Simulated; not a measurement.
# CsH (rocksalt (001) film, 3 layers): the gap up the ladder of methods

Wanted: a ladder of band gaps for CsH (rocksalt (001) film, 3 layers), cheapest first.

Method: density functionals, hybrids and G0W0, plane waves, PAW.

**1. Set-up**

The cell holds 6 atoms: 3 Cs and 3 H. Its edges and angles: a = 4.509 Å, b = 4.509 Å, c = 35.300 Å, α = 90.0°, β = 90.0°, γ = 90.0°. It derives from CsH. Vacuum lies along c.

The structure was relaxed with LDA (ions only). The runs that relaxed it are not among those shown. Spin-orbit coupling is left out unless a step names it. The Coulomb interaction is cut off across the vacuum.

**2. LDA on the 4×4×1 mesh**

Levels along a band path, at the cheap level, show where the edges lie and whether the meshes to come will hold them.

This step: DFT, LDA, plane waves, PAW; PAW set soft_1.

Input file input.yaml:

```yaml
crystal:
  lattice:
    - [4.5085128368, 0.0, 0.0]
    - [0.0, 4.5085128368, 0.0]
    - [0.0, 0.0, 35.3]
  atoms:
    - { symbol: Cs, position: [0.0, 0.0, 0.4145195011] }
    - { symbol: H, position: [0.5, 0.5, 0.4155817221] }
    - { symbol: Cs, position: [0.5, 0.5, 0.5] }
    - { symbol: H, position: [0.0, 0.0, 0.5] }
    - { symbol: Cs, position: [0.0, 0.0, 0.5854804989] }
    - { symbol: H, position: [0.5, 0.5, 0.5844182779] }
  periodic: [true, true, false]
kpoints:
  mp_grid: { grid: [4, 4, 1] }
  band_path:
    path: [[0, 0, 0], [0.5, 0, 0], [0.5, 0.5, 0], [0, 0.5, 0], [0, 0, 0]]
    npoints: 10
hamiltonian:
  xc: lda
  pseudopotentials: { kind: paw, paw: { folder: soft_1 }, xc_functional: pbe }
scf:
  occupations: { method: fermi_dirac, width: 0.02 }
  n_extra_bands: 6
output:
  eigenvalues: true
  forces: true
  stress: true
  write_density: true
  write_potential: true
  elf: true
  volumetric_format: npy
```

Started as:

```bash
$ dft run input.yaml --threads 2 --pin off --max-ram 92160MiB --backend cuda --events-out ev --progress --plain --runs-dir out --devices 1 --max-vram 13GiB
```

Numbers of over 12 decimals in the logs are rounded to 6 here.

Output:

```text
scf.n_extra_bands = 6 over 15 filled bands (N_el = 30.0): the run solves 21 bands
GPUs: using 1 of 1 available (devices: 1).
Engine: dft, x86_64-unknown-linux-gnu
Pseudopotentials: kind: paw
Pseudopotential: Cs, paw, valence charge 9, recommended cutoff 420 eV (normal), soft_1/Cs.paw
Pseudopotential: H, paw, valence charge 1, recommended cutoff 420 eV (normal), soft_1/H.paw
Functional definition: SPW92
  exchange = slater_x
  correlation = pw_c
device memory: the entry about to start is reckoned to put 4.0 GiB on a device that reports 47.9 GiB free (of which the cap on the GPU budget leaves the run 13.0 GiB)
GPU FFT provider: cuFFT
GPU libraries: cuBLAS 13.8.2, cuFFT 12.4.0, cuSOLVER 12.3.4
Crystal: 6 atoms, lattice volume = 717.532 Å³
Basis set: ecut = 420 eV, 14101 PW (Γ)
Bands: 21, of which v1, the nominal top of the filled ones, is band 15 counted from 1 (14 counted from 0)
Symmetry: 16 space group operations
Space group: P4/mmm (ITA 123), of the structure as read, at distance tolerance 9.0e-5 Å
k-points: 6 of 16
Non-local potential: Cs, projectors of the file, l = 0: 3, l = 1: 2, l = 2: 2, l = 3: 2
Non-local potential: H, projectors of the file, l = 0: 2, l = 1: 1
PAW form: soft (Blöchl's): semilocal exchange-correlation on the pseudo side does not see the compensation charge
PAW frozen core: Cs, regenerated for the run's functional, and the local potential with it (the file was generated under x = pbe(κ = 0.804, μ = 0.219515), c = pbe(β = 0.066725))
PAW one-centre angular grid: Cs, 194 points (default); XC on 64 Gauss nodes
PAW one-centre angular grid: H, 110 points (default); XC on 64 Gauss nodes
Initial density: superposition of atomic densities (neutral atoms: chi_scale 0, normalization atom)
Initial wavefunctions: pseudopotential atomic-orbital guess
GPU buffer pool allocated for 245760 grid points (all kernels)
GPU transforms: local potential and band sums: pruned to the plane-wave sphere, on 32×32×240
Functional: x = slater, c = lda
SCF iter   1: F=—  HF=-16565.351832 eV  |F-HF|=—  |Δ(HF+E_count)|=         —  Δρ=2.21e-2  dr2=7.01e0  ethr=3.10e-3  ⟨swp⟩=20.7  Hψ=1393  notcnv=0
preconditioner: auto → Resta (q_TF=auto, 1.607 Å⁻¹)  ε∞=1.4  [insulator: Δε(μ)=3.709 eV  Ē_g=10.134 eV  σ=0.020 eV  W_gap=1.00  n_scr=54 (ndim 8)  ℏωp=6.8 eV  f_vac=0.646  D(μ)=0.00/eV (n_scr^D=0)  ε∞_Penn≈1.4  vacuum switching on, ρ_ref=7.4e-3 e/Å³]
SCF iter   2: F=—  HF=-16562.748226 eV  |F-HF|=—  |Δ(HF+E_count)|=    2.60e0  Δρ=4.76e-3  dr2=4.50e-1  ethr=3.10e-3  ⟨swp⟩=3.7  Hψ=326  notcnv=0  defer=9
SCF iter   3: F=—  HF=-16562.635870 eV  |F-HF|=—  |Δ(HF+E_count)|=   1.12e-1  Δρ=2.42e-3  dr2=3.50e-2  ethr=1.50e-3  ⟨swp⟩=2.2  Hψ=214  notcnv=0  defer=9
SCF iter   4: F=—  HF=-16562.640636 eV  |F-HF|=—  |Δ(HF+E_count)|=   4.77e-3  Δρ=5.02e-4  dr2=5.34e-3  ethr=1.17e-4  ⟨swp⟩=3.8  Hψ=240  notcnv=0  defer=9
SCF iter   5: F=—  HF=-16562.639945 eV  |F-HF|=—  |Δ(HF+E_count)|=   6.91e-4  Δρ=1.03e-4  dr2=1.66e-4  ethr=1.78e-5  ⟨swp⟩=3.2  Hψ=221  notcnv=0  defer=9
SCF iter   6: F=—  HF=-16562.639960 eV  |F-HF|=—  |Δ(HF+E_count)|=   1.53e-5  Δρ=2.55e-5  dr2=7.10e-6  ethr=5.54e-7  ⟨swp⟩=3.2  Hψ=249  notcnv=0  defer=9
SCF iter   7: F=—  HF=-16562.640007 eV  |F-HF|=—  |Δ(HF+E_count)|=   4.72e-5  Δρ=4.89e-6  dr2=2.26e-7  ethr=2.37e-8  ⟨swp⟩=2.0  Hψ=205  notcnv=0  defer=9
SCF iter   8: F=-16562.640007 eV  HF=-16562.640007 eV  |F-HF|=1.74e-8  |Δ(HF+E_count)|=   4.63e-8  Δρ=1.11e-6  dr2=2.93e-8  ethr=3.33e-10  ⟨swp⟩=26.2  Hψ=1444  notcnv=0
SCF 1 converged in 8 iterations: F = -16562.640007 eV  dr2 = 2.93e-8
[...]
device memory: the entry about to start is reckoned to put 2.9 GiB on a device that reports 49.6 GiB free (of which the cap on the GPU budget leaves the run 13.0 GiB)
NSCF: frozen V_eff on 41 k-points
WARN: The output density's exchange-correlation potential varies sharply where the density is thin. Do not read a vacuum level from v_tot or v_xc, or from such a field of the output density. On a cell that repeats whose density bears no net charge and no dipole along the vacuum's axis use v_es (v_loc + v_h of the components); under efield.dipole_correction with no amplitude use v_es + v_field, which holds any externa [...]
SCF converged after 8 iterations
Free energy (F): -16562.640007 eV
Harris-Foulkes:  -16562.640007 eV  (|F-HF|=1.74e-8)
Internal energy: -16562.640007 eV  (E = F + TS)
E sigma→0 (E₀):  -16562.640007 eV
Fermi energy:    -2.246055 eV
--- Per-component energies (eV) ---
  E_band       = -385.087414
  E_kinetic    = 469.068381
  E_local      = -24503.697541  (includes V_loc(G=0)·N_el)
  E_nonlocal   = 76.566449
  E_hartree    = 12024.843954
  E_xc         = -559.392238
  E_vxc        = -446.297766  (∫ρ·V_xc dr)
  E_paw        = -14690.802852  (= ΣΔE_a)
  E_vpaw       = -30.394492  (= ΣTr[D̂ρ^β])
  E_aug_tail   = -0.002407  (compensation charges beyond the density's cutoff)
  E_ewald      = 10619.964566
  E_core_change = 0.811679  (= ΣΔE_core)
  E_smearing   = -0.000000  (= −TS)
  E_closure    = 0.000000  (closes the sum)
  Σ components = -16562.640007   (vs F -16562.640007, Δ=0.00e0)
--- Forces (eV/Å), atoms counted from 1 ---
  atom   1  Cs     0.00000000     0.00000000     0.00180004
  atom   2  H      0.00000000     0.00000000    -0.00295184
  atom   3  Cs     0.00000000    -0.00000000     0.00000000
  atom   4  H     -0.00000000     0.00000000     0.00000000
  atom   5  Cs     0.00000000     0.00000000    -0.00180004
  atom   6  H      0.00000000     0.00000000     0.00295184
  max |Σ_I F_I| component: 7.09e-30 eV/Å
--- 2D stress c σ (N/m, compression-positive) ---
       -1.503576       0.000000       0.000000
        0.000000      -1.503576       0.000000
        0.000000       0.000000       0.000000
  P = ½ c Tr σ = -1.5036 N/m
--- Band table (eV; the first three rows and the last of 6) ---
  k-point 0: bands = [... 11 lower, -11.3334, -5.0407, -4.5486, -4.4117, -0.7434 (-0.7447°), -0.7315 (-0.7328°), -0.4657 (-0.4657°), 0.2638, ... 2 higher]
  k-point 1: bands = [... 11 lower, -11.3431, -4.4796, -4.1264, -3.9215, -0.6809 (-0.6810°), -0.5914 (-0.5916°), -0.1021 (-0.1033°), 0.0091 (0.0073°), ... 2 higher]
  k-point 2: bands = [... 11 lower, -11.3663, -3.7867, -3.6725, -3.3064, -1.1734, -1.1703, -0.4975, 0.0461 (0.0461°), ... 2 higher]
  k-point 5: bands = [... 11 lower, -11.5382, -4.5215, -4.4183, -4.0527, -0.2497, -0.2497, 0.5861, 0.5861, ... 2 higher]
  ° read free of the cell's end (the report's vacuum.weakly_bound_levels)
```

Elapsed: 8.8 s, on 1 × NVIDIA H100 80GB HBM3 (shared by 6 runs) with 2 threads of AMD EPYC 7R13 (Zen 3), shared host; peak memory 1.1 GiB.

In the SCF lines HF is the Harris–Foulkes energy and dr2 the Hartree energy of the density residual, in eV; the loop may stop once dr2 is under the threshold and the program's other checks hold. Hψ counts applications of the Hamiltonian.

Numbers from this step:

```
filled bands                    : 15
gap                             : 2.133 eV
valence top at                  : X
conduction bottom at            : X
least direct gap                : 2.133 eV
cell height                     : 35.3 Å
thickness between outer atoms   : 6.035 Å
ionisation potential (top face) : 3.306 eV
electron affinity (top face)    : 1.173 eV
```

The gap is direct, at (0.500, 0.000, 0.000).

**3. LDA+SOC on the 4×4×1 mesh**

The many-body steps leave out spin-orbit coupling, so its effect is taken from a two-component run, with twice the bands.

This step: DFT, LDA with spin-orbit coupling, plane waves, PAW; PAW set soft_1.

Input file input.yaml:

```yaml
crystal:
  lattice:
    - [4.5085128368, 0.0, 0.0]
    - [0.0, 4.5085128368, 0.0]
    - [0.0, 0.0, 35.3]
  atoms:
    - { symbol: Cs, position: [0.0, 0.0, 0.4145195011] }
    - { symbol: H, position: [0.5, 0.5, 0.4155817221] }
    - { symbol: Cs, position: [0.5, 0.5, 0.5] }
    - { symbol: H, position: [0.0, 0.0, 0.5] }
    - { symbol: Cs, position: [0.0, 0.0, 0.5854804989] }
    - { symbol: H, position: [0.5, 0.5, 0.5844182779] }
  periodic: [true, true, false]
kpoints:
  mp_grid: { grid: [4, 4, 1] }
  band_path:
    path: [[0.0, 0.0, 0.0], [0.5, 0.0, 0.0], [0.5, 0.5, 0.0], [0.0, 0.5, 0.0]]
    npoints: 1
hamiltonian:
  xc: lda
  pseudopotentials: { kind: paw_fr, paw: { folder: soft_1 }, xc_functional: pbe }
scf:
  occupations: { method: fixed }
  n_extra_bands: 12
magnetization:
  noncollinear: true
  spin_orbit: true
output:
  eigenvalues: true
  forces: true
  stress: true
```

Output:

```text
[...]
GPUs: using 1 of 1 available (devices: 1).
[...]
non-collinear run that drives no moment, with spin-orbit: no starting moment large enough to seed its density (crystal.atoms[].spin), no starting occupations that ask for one, no magnetisation constraint and no magnetic field, so the semilocal B_xc is pinned to zero
[...]
GPU FFT provider: cuFFT
GPU libraries: cuBLAS 13.8.2, cuFFT 12.4.0, cuSOLVER 12.3.4
Crystal: 6 atoms, lattice volume = 717.532 Å³
Basis set: ecut = 420 eV, 14101 PW (Γ)
Bands: 42, of which v1, the nominal top of the filled ones, is band 30 counted from 1 (29 counted from 0)
Symmetry: 16 space group operations + 16 with time reversal
[...]
k-points: 6 of 16
Projection manifold: j_resolved (fully-relativistic pseudo-atomic orbitals)
[...]
atom   5  Cs     0.00000000     0.00000000    -0.00245773
  atom   6  H      0.00000000     0.00000000     0.00223881
  max |Σ_I F_I| component: 5.22e-30 eV/Å
--- 2D stress c σ (N/m, compression-positive) ---
       -1.511197       0.000000       0.000000
        0.000000      -1.511197       0.000000
        0.000000       0.000000       0.000000
  P = ½ c Tr σ = -1.5112 N/m
--- Band table (eV; the first three rows and the last of 6) ---
  k-point 0: bands = [... 26 lower, -4.5501, -4.5501, -4.4120, -4.4120, -0.7459 (-0.7471°), -0.7459 (-0.7471°), -0.7343 (-0.7357°), -0.7343 (-0.7357°), ... 8 higher]
  k-point 1: bands = [... 26 lower, -4.1280, -4.1280, -3.9218, -3.9218, -0.6842 (-0.6843°), -0.6842 (-0.6843°), -0.5922 (-0.5924°), -0.5922 (-0.5924°), ... 8 higher]
  k-point 2: bands = [... 26 lower, -3.6738, -3.6738, -3.3075, -3.3075, -1.1760, -1.1760, -1.1684, -1.1684, ... 8 higher]
  k-point 5: bands = [... 26 lower, -4.4209, -4.4209, -4.0555, -4.0555, -0.2675, -0.2675, -0.2358, -0.2358, ... 8 higher]
  ° read free of the cell's end (the report's vacuum.weakly_bound_levels)
[key lines of the parts left out:]
SCF converged after 8 iterations
Magnetization: |M| = 0.0000 μB,  M = (+0.0000, +0.0000, +0.0000) μB
Free energy (F): -16574.950863 eV
Fermi energy:    -3.307451 eV
```

It took 12 s on 1 × NVIDIA H100 80GB HBM3 (shared by 6 runs) with 2 threads; peak memory 1.1 GiB; 12 s of CPU time.

Numbers from this step:

| Property | Result |
| --- | --- |
| gap | 2.131 eV |
| valence top at | X |
| conduction bottom at | X |
| least direct gap | 2.131 eV |
| cell height | 35.3 Å |
| thickness between outer atoms | 6.035 Å |
| ionisation potential (top face) | 3.307 eV |
| electron affinity (top face) | 1.176 eV |

The gap is that of LDA.

**4. HSE06 on the 4×4×1 mesh**

The screened hybrid is the usual rung above semilocal functionals: a quarter of exact exchange, cut off beyond a few ångström.

This step: DFT, HSE06, plane waves, PAW; PAW set soft_1.

input.yaml, the sections that differ from step 3:

```yaml
hamiltonian:
  xc: hse06
  pseudopotentials: { kind: paw, paw: { folder: soft_1 } }
scf:
  occupations: { method: fixed }
  n_extra_bands: 6
output:
  eigenvalues: true
  write_density: true
  write_potential: true
  elf: true
  volumetric_format: npy
# crystal, kpoints: as in step 3
# magnetization: removed
```

Output:

```text
[...]
GPUs: using 1 of 1 available (devices: 1).
[...]
davidson cushion auto → on  (no smearing: the cushion is to keep the highest requested band from converging to the state above it; pin scf.eigensolver.cushion to override)
[...]
GPU FFT provider: cuFFT
GPU libraries: cuBLAS 13.8.2, cuFFT 12.4.0, cuSOLVER 12.3.4
Crystal: 6 atoms, lattice volume = 717.532 Å³
Basis set: ecut = 420 eV, 14101 PW (Γ)
[...]
k-point 0: bands = [... 11 lower, -12.1544, -5.3607, -4.9612, -4.7638, -0.5091, -0.4992, 0.4603, 0.6159, ... 2 higher]
  k-point 1: bands = [... 11 lower, -12.1641, -4.8107, -4.5329, -4.2746, -0.2073, -0.1908, 0.5836, 0.7105, ... 2 higher]
  k-point 2: bands = [... 11 lower, -12.1868, -4.1926, -4.0720, -3.7102, -0.3218, -0.3114, 0.3138, 0.6588, ... 2 higher]
  k-point 5: bands = [... 11 lower, -12.3674, -4.9419, -4.8362, -4.4652, 0.6515, 0.6515, 1.4098, 1.4098, ... 2 higher]
  the weakly bound empty levels are not read free of the cell's end (exact_exchange)
[key lines of the parts left out:]
Free energy (F): -17076.042982 eV
Fermi energy:    -3.710222 eV
```

Wall time 30 s (1 × NVIDIA H100 80GB HBM3 (shared by 6 runs) with 2 threads); peak memory 1.7 GiB; 33 s of CPU time.

Numbers from this step:

- gap: 3.201 eV
- valence top at: X
- conduction bottom at: Γ
- least direct gap: 3.388 eV
- ionisation potential (top face): 3.710 eV
- electron affinity (top face): 0.5090 eV

The gap stands +1.07 eV against LDA, and the conduction bottom moves to Γ.

**5. G0W0@LDA, 4×4×1 mesh, 853 empty bands, screening to 65 eV, PAW set soft_1 files**

Now the one-shot GW correction: screening in the RPA, then the self-energy of the levels asked for. This step takes PAW set soft_1 files.

This step: G0W0 on LDA, plane waves, PAW; PAW set soft_1.

Input file input.yaml:

```yaml
crystal:
  lattice:
    - [4.5085128368, 0.0, 0.0]
    - [0.0, 4.5085128368, 0.0]
    - [0.0, 0.0, 35.3]
  atoms:
    - { symbol: Cs, position: [0.0, 0.0, 0.4145195011] }
    - { symbol: H, position: [0.5, 0.5, 0.4155817221] }
    - { symbol: Cs, position: [0.5, 0.5, 0.5] }
    - { symbol: H, position: [0.0, 0.0, 0.5] }
    - { symbol: Cs, position: [0.0, 0.0, 0.5854804989] }
    - { symbol: H, position: [0.5, 0.5, 0.5844182779] }
  periodic: [true, true, false]
kpoints:
  mp_grid: { grid: [4, 4, 1] }
hamiltonian:
  xc: lda
  pseudopotentials: { kind: paw, paw: { folder: soft_1 }, xc_functional: pbe }
scf:
  occupations: { method: fixed }
  convergence: { dr2_threshold: 1.0e-10 }
gw:
  n_empty_bands: 853
  ecut_chi: 65.0
  qp_bands: [v2, c2]
  qp_kpoints: band_edges
  screening: { model: contour_deformation }
```

Output:

```text
GPUs: using 1 of 1 available (devices: 1).
[...]
GPU FFT provider: cuFFT
GPU libraries: cuBLAS 13.8.2, cuFFT 12.4.0, cuSOLVER 12.3.4
Crystal: 6 atoms, lattice volume = 717.532 Å³
Basis set: ecut = 420 eV, 14101 PW (Γ)
Bands: 21, of which v1, the nominal top of the filled ones, is band 15 counted from 1 (14 counted from 0)
[... 1 set-up line as in the run before ...]
[...]
k-points: 6 of 16
[...]
4    17     -0.3949    -3.5771    -2.9213    -7.6600  0.8175     0.8132     0.7667  root
     5    14     -4.4181   -12.8373     2.2578    -9.2761  0.7103    -5.8435    -5.7214  root * ?
     5    15     -4.0524   -13.0754     2.0960    -9.6509  0.7242    -5.4836    -5.3809  root * ?
     5    16     -0.2495    -3.5994    -3.2214    -8.0529  0.8086     1.0390     0.9826  root *
     5    17     -0.2495    -3.5994    -3.2214    -8.0529  0.8086     1.0390     0.9826  root *
[key lines of the parts left out:]
SCF converged after 9 iterations
Free energy (F): -16562.640007 eV
Fermi energy:    -3.306106 eV
```

Elapsed: 29 s, on 1 × NVIDIA H100 80GB HBM3 (shared by 6 runs) with 2 threads; peak memory 3.5 GiB.

This step gave:

- bands summed: 868
- plane waves in the screening matrix: 823
- G0W0 gap on the mesh: 4.486 eV
- k of the valence top: 0, -0.5, 0
- k of the conduction bottom: 0, 0, 0
- starting gap on the mesh: 2.133 eV
- least direct G0W0 gap on the computed points: 4.601 eV

The gap on the mesh goes from 2.13 eV to 4.49 eV, a correction of +2.35 eV, though a band edge has moved to another state.

**6. All levels together**

Times are wall times on 1 × NVIDIA H100 80GB HBM3 (shared by 6 runs) with 2 threads of AMD EPYC 7R13 (Zen 3), shared host, good to a factor of about two. G0W0 rows are gaps on the mesh, lowered by the amount that the mesh misses the start's edges, a rough step that assumes the same correction there, and left as they are where G0W0 moved an edge. Each GW time includes its own self-consistent start, and the row with a band path holds that path's cost.

```
   level   mesh  empty bands, cutoff  gap (eV)  least direct gap (eV)   time
     LDA  4×4×1                    -      2.13                   2.13  8.8 s
 LDA+SOC  4×4×1                    -      2.13                   2.13   12 s
   HSE06  4×4×1                    -      3.20                   3.39   30 s
G0W0@LDA  4×4×1           853, 65 eV      4.49                      -   29 s
```

**7. What came out**

| Property | Result |
| --- | --- |
| LDA | 2.13 eV |
| LDA+SOC | 2.13 eV |
| HSE06 | 3.20 eV |
| G0W0@LDA | 4.49 eV (868 bands) |
| how G0W0 is read | gap on the mesh, lowered by the amount that the mesh misses the start's edges, a rough step that assumes the same correction there |
| known limits | not at the basis limit; coarse mesh for a sheet; no spin-orbit coupling |

No functional comes within 0.25 eV of G0W0@LDA. Of the functionals, HSE06 lies nearest G0W0@LDA (−1.28 eV). Spin-orbit coupling changes the LDA gap by −0.002 eV; only rows marked SOC hold it. G0W0 puts an edge on another state, which the coupling can shift by another amount. Bands and cutoff are finite, so the gap is not at the basis limit. The miss can reach some tenths of an eV and take either sign; the mesh is an error of its own. In a film the band edges may be surface states, so its gap need not approach the bulk's. At these cutoffs the gaps of films stand short of the band limit, often by tenths of an eV, while the trend with thickness is less touched. The mesh in the plane is coarse for a sheet; gap and any exciton binding can still move on denser ones.

[Paths, hosts, dates, memory and timing lines, banners, echoed tables and standing remarks are left out of the program output.]

[Logs are printed without paths, hosts, clocks, repeated set-up lines and the standing remarks that a program may print on its own settings, such as how far it seeks lower states.]

[Runs of the session that timed out or met a known fault of the program may be left out.]

[Cells called generated may have been cut or substituted from an entry of the Crystallography Open Database or the Materials Project.]

[Hosts, paths, dates, database ids (printed as entryN), source tags and the programs' standing remarks are cut or masked in the printed files.]
